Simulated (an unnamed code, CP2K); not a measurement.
# CP2K on K+ BF4- in vinylene carbonate and gamma-butyrolactone and propylene carbonate on LiCl(100) at 330 K (161 atoms): settings against a plane-wave reference, part 2 of 2

Wanted: CP2K inputs and outputs for K+ BF4- in vinylene carbonate and gamma-butyrolactone and propylene carbonate on LiCl(100) at 330 K (161 atoms), checked against a plane-wave reference.

Program: CP2K 2026.2; the method stands at each step. Banners, paths, timers and routine set-up lines are dropped from the logs unmarked, and long logs keep their key lines alone; longer cuts are marked.

So far. Step 2 (PBE, DZVP-MOLOPT-SR, 800/50 Ry, OT DIIS): Forces lie 8.9 % from the reference's. Step 3 (GFN1-xTB, OT DIIS): Against the first run (8.9 %), the force difference from the reference is 23 % (24 SCF steps against 57); the model has changed, so this is no error of the program alone.

**4. PBE, DZVP-MOLOPT-SR, 280/50 Ry, OT DIIS**

Method: Kohn-Sham DFT, PBE, GTH-PBE pseudopotentials, Gaussian and plane waves, DZVP-MOLOPT-SR-GTH, orbital transformation.

input.inp reads:

```
&GLOBAL
  PROJECT cell
  RUN_TYPE ENERGY_FORCE
  PRINT_LEVEL LOW
&END GLOBAL
&FORCE_EVAL
  METHOD QS
  STRESS_TENSOR ANALYTICAL
  &DFT
    BASIS_SET_FILE_NAME BASIS_MOLOPT
    POTENTIAL_FILE_NAME GTH_POTENTIALS
    &MGRID
      CUTOFF 280
      REL_CUTOFF 50
    &END MGRID
    &QS
      EPS_DEFAULT 1.0E-12
    &END QS
    &SCF
      SCF_GUESS ATOMIC
      EPS_SCF 1.0E-06
      MAX_SCF 30
      &OT
        MINIMIZER DIIS
        PRECONDITIONER FULL_ALL
        ENERGY_GAP 0.001
      &END OT
      &OUTER_SCF
        EPS_SCF 1.0E-06
        MAX_SCF 8
      &END OUTER_SCF
      &PRINT
        &RESTART OFF
        &END RESTART
      &END PRINT
    &END SCF
    &XC
      &XC_FUNCTIONAL PBE
      &END XC_FUNCTIONAL
    &END XC
    &PRINT
      &MULLIKEN ON
      &END MULLIKEN
      &HIRSHFELD ON
        SHAPE_FUNCTION DENSITY
      &END HIRSHFELD
      &MO_CUBES
        NHOMO 1
        NLUMO 4
        WRITE_CUBE F
      &END MO_CUBES
    &END PRINT
  &END DFT
  &SUBSYS
    &CELL
      A 10.28000 0.00000 0.00000
      B 0.00000 10.28000 0.00000
      C 0.00000 0.00000 22.11963
    &END CELL
    &COORD
      Li 0.01645 0.04986 0.01438
      Cl 2.60279 10.25594 0.03738
      Li 0.03752 2.57267 2.58092
      Cl 2.55458 2.54317 2.51699
      Li 2.56568 10.25872 2.53226
      Cl 0.00946 0.05253 2.58468
      Li 2.51192 2.58521 0.02323
      Cl 0.02601 2.55746 0.01504
      Li 0.03392 10.23991 5.12932
      Cl 2.48797 10.27363 5.17489
      Li 10.26150 2.55694 7.72993
      Cl 2.52981 2.50339 7.71864
      Li 2.57699 0.01182 7.76244
      Cl 10.25584 10.25625 7.70781
      Li 2.54091 2.61616 5.12844
      Cl 10.27959 2.56527 5.09813
      Li 0.03197 5.10320 0.02057
      Cl 2.54039 5.11060 0.00022
      Li 0.02776 7.71761 2.59906
      Cl 2.53690 7.73971 2.57318
[... 137 atom lines left out ...]
      K 8.19768 0.42919 12.74776
      K 2.82371 2.93607 10.77580
      K 4.94118 7.42792 18.67538
      K 4.88454 9.04064 12.40380
    &END COORD
    &KIND Li
      BASIS_SET DZVP-MOLOPT-SR-GTH-q3
      POTENTIAL GTH-PBE-q3
    &END KIND
    &KIND Cl
      BASIS_SET DZVP-MOLOPT-SR-GTH-q7
      POTENTIAL GTH-PBE-q7
    &END KIND
    &KIND C
      BASIS_SET DZVP-MOLOPT-SR-GTH-q4
      POTENTIAL GTH-PBE-q4
    &END KIND
    &KIND O
      BASIS_SET DZVP-MOLOPT-SR-GTH-q6
      POTENTIAL GTH-PBE-q6
    &END KIND
    &KIND H
      BASIS_SET DZVP-MOLOPT-SR-GTH-q1
      POTENTIAL GTH-PBE-q1
    &END KIND
    &KIND B
      BASIS_SET DZVP-MOLOPT-SR-GTH-q3
      POTENTIAL GTH-PBE-q3
    &END KIND
    &KIND F
      BASIS_SET DZVP-MOLOPT-SR-GTH-q7
      POTENTIAL GTH-PBE-q7
    &END KIND
    &KIND K
      BASIS_SET DZVP-MOLOPT-SR-GTH-q9
      POTENTIAL GTH-PBE-q9
    &END KIND
  &END SUBSYS
  &PRINT
    &FORCES ON
    &END FORCES
    &STRESS_TENSOR ON
    &END STRESS_TENSOR
  &END PRINT
&END FORCE_EVAL
```

On the command line:

```bash
> OMP_NUM_THREADS=2 cp2k.psmp -i input.inp > output.txt
```

Numbers of over 12 decimals in the logs are rounded to 6 here.

Log:

```text
CP2K| version string:                                       CP2K version 2026.2
 CP2K| Input file name                                                 input.inp
 GLOBAL| Basis set file name                                        BASIS_MOLOPT
 GLOBAL| Potential file name                                      GTH_POTENTIALS
 GLOBAL| Run type                                                   ENERGY_FORCE
 GLOBAL| Total number of message passing processes                             1
 GLOBAL| Number of threads for this process                                    2
 TOTAL NUMBERS AND MAXIMUM NUMBERS
  Total number of            - Atomic kinds:                                   8
                             - Atoms:                                        161
[... lines left out ...]
 Number of electrons:                                                        718
[... lines left out ...]
  Step     Update method    Convergence         Total energy    Change
[... lines left out ...]
  Total energy:                                             -1681.589680
[... lines left out ...]
  Step     Update method    Convergence         Total energy    Change
[... lines left out ...]
  *** SCF run converged in    26 steps ***
[... lines left out ...]
  Total energy:                                             -1683.965736
[... lines left out ...]
  outer SCF loop converged in   2 iterations or   56 steps
[... lines left out ...]
 !-----------------------------------------------------------------------------!
  Eigenvalues of the occupied subspace spin            1
      -1.63752495     -1.63230319     -1.62979030     -1.62951445
      -1.62936897     -1.62904971     -1.62901108     -1.62774497
      -1.62772357     -1.62762935     -1.62520100     -1.62475194
[...]
-0.01458294     -0.01351178     -0.01212541     -0.01184500
      -0.01122614     -0.01102516     -0.00633086
 Fermi Energy [eV] :   -0.172271
  Using OT eigensolver for additional unoccupied orbitals spin            1
  Lowest Eigenvalues of the unoccupied subspace spin            1
 OT| Eigensolver reached convergence in 257 iterations
       0.13939103      0.14224184      0.14560668      0.14943024
 HOMO - LUMO gap [eV] :    3.965294
 ENERGY| Total FORCE_EVAL ( QS ) energy [hartree]          -1683.965736
 FORCES| Atomic forces [hartree/bohr]
 FORCES|   Atom     x               y               z               |f|
 FORCES|      1 -2.17266798E-04 -2.30749512E-03  6.19668272E-03   6.61593647E-03
 FORCES|      2 -4.37159721E-03  2.16688149E-03 -5.18523875E-03   7.11989736E-03
 FORCES|      3 -4.18188716E-04 -2.75457182E-04 -2.77251022E-03   2.81736959E-03
[...]
FORCES|    160 -4.50543646E-03  6.36896294E-03  2.51739084E-04   7.80551210E-03
 FORCES|    161  1.98993141E-03  6.80702563E-03  4.46673592E-03   8.38135757E-03
 FORCES| Sum    -7.52776309E-03  1.42326588E-03 -9.38702126E-02
 FORCES| Total atomic force                                       9.41823217E-02
 STRESS| Analytical stress tensor [bar]
 STRESS|                        x                   y                   z
 STRESS|      x        1.12248042150E+04  -7.71580947199E+02   1.83771783973E+03
 STRESS|      y       -7.71580947199E+02   2.98124179087E+04  -4.32928961144E+03
 STRESS|      z        1.83771783973E+03  -4.32928961144E+03   2.01098976045E+04
 STRESS| 1/3 Trace                                             2.03823732427E+04
```

Against the reference:

```yaml
r_m_s_force_component: 1.447 eV/Å
r_m_s_difference_of_force_components: 169.5 meV/Å
longest_difference_of_force_vectors: 1089 meV/Å
force_difference_over_r_m_s_force: 11.97 %
slope_of_forces_against_the_reference_s: 1.015
correlation_of_force_components: 0.9932
spacing_of_highest_filled_and_lowest_empty_level: 3.965 eV
gap_difference: 0.0484 eV
pressure: 2.038 GPa
pressure_difference: 0.6826 GPa
energy_less_the_same_level_run_s: -5.464 meV/atom
r_m_s_force_difference_from_the_same_level_run: 137.2 meV/Å
```

This is a coarse setting, run to see what it loses.

Against the first run (8.9 %), the force difference from the reference is 12 %: the grid matters here.

The forces add up to 4.8 eV/Å instead of zero, usually a sign of too coarse a grid.

**5. The ladder**

Differences are against the plane-wave reference, forces as r.m.s. over components; share is that over the reference's r.m.s. force, slope the least-squares factor from reference forces to these. Total energies of different programs have different zeros and aren't compared.

| run | Δ force, r.m.s. (meV/Å) | share (%) | slope | Δ pressure (GPa) | Δ gap (eV) | cores | CPU time | memory (GiB) |
| --- | --- | --- | --- | --- | --- | --- | --- | --- |
| reference | - | - | - | - | - | 4 | 3.6 min | 3.5 |
| CP2K PBE, DZVP-MOLOPT-SR, 800/50 Ry, OT DIIS | 126 | 8.89 | 1.018 | 0.533 | 0.0504 | 1 | - | - |
| CP2K GFN1-xTB, OT DIIS | 323 | 22.8 | 1.005 | -5.39 | - | 2 | - | - |
| CP2K PBE, DZVP-MOLOPT-SR, 280/50 Ry, OT DIIS (coarse) | 170 | 12.0 | 1.015 | 0.683 | 0.0484 | 2 | - | - |

Rows marked coarse were listed beforehand as settings not expected to be converged; some can still land near the reference.

CPU time is summed over cores on a shared host, where runs went side by side, so it is rough. Memory under MPI is the largest rank's times the ranks.

Mean charges by element (e), by run and scheme:

```csv
run,scheme,Li,Cl,C,O,H,B
reference,Löwdin,+0.69,-0.63,+0.09,-0.29,+0.21,+0.87
"CP2K PBE, DZVP-MOLOPT-SR, 800/50 Ry, OT DIIS",Mulliken,+0.49,-0.49,+0.05,-0.17,+0.08,+0.37
"CP2K PBE, DZVP-MOLOPT-SR, 800/50 Ry, OT DIIS",Hirshfeld,+0.14,-0.15,+0.05,-0.10,+0.05,+0.25
"CP2K GFN1-xTB, OT DIIS",Mulliken,+0.52,-0.53,+0.25,-0.44,+0.06,+0.84
```

The reference's Löwdin charges lack the electrons that the projection spills, 0.036 e an atom on average.

Within one program, basis, potentials and functional, energies share a zero. Each run against its twin at the usual cutoff or grid and solver:

```csv
run,twin,Δ energy (meV/atom),"Δ force, r.m.s. (meV/Å)"
"CP2K PBE, DZVP-MOLOPT-SR, 280/50 Ry, OT DIIS","DZVP-MOLOPT-SR, 800/50 Ry, OT DIIS",-5.46,137
```

**6. Outcome**

```yaml
nearest_in_forces: CP2K PBE, DZVP-MOLOPT-SR, 800/50 Ry, OT DIIS, 8.9 %
```

What this shows: The PBE run in local orbitals, coarse settings apart, differs by 8.9 % (CP2K PBE, DZVP-MOLOPT-SR, 800/50 Ry, OT DIIS); basis, grid and potentials can all enter. Tight binding differs by 23 % (CP2K GFN1-xTB, OT DIIS); it is another model, with fitted parameters of its own, and the xTB methods hold dispersion. Runs with settings chosen to be coarse differ by 12 % (CP2K PBE, DZVP-MOLOPT-SR, 280/50 Ry, OT DIIS), their programs' other errors included. CP2K GFN1-xTB, OT DIIS: its pressure misses by -5.4 GPa. At the same functional, the gap of these runs lies 0.05 eV above the reference's 3.92 eV. These are spacings on the run's k-points, which needn't hold the band edges. Charges hang on model, scheme and program or settings: among these rows the mean for B runs from +0.25 to +0.87 e. Periodic xTB results under one method name differ between programs and library versions. The network of contacts between molecules at the start is that of the classical potential that made the cell, and needn't be the one that DFT or experiment would give. The reference's PBE has no dispersion term, which matters for the binding between molecules or layers. The electronic-structure runs sample only Γ, in a cell whose shortest periodic width is 10 Å.

[Also dropped from logs without a mark: logging warnings of Python, and SIESTA's first energy breakdown and zero terms.]

[Logs are printed without paths, hosts, clocks, repeated set-up lines and the standing remarks that a program may print on its own settings, such as how far it seeks lower states.]

[Hosts, paths, dates, database ids (printed as entryN), source tags and the programs' standing remarks are cut or masked in the printed files.]
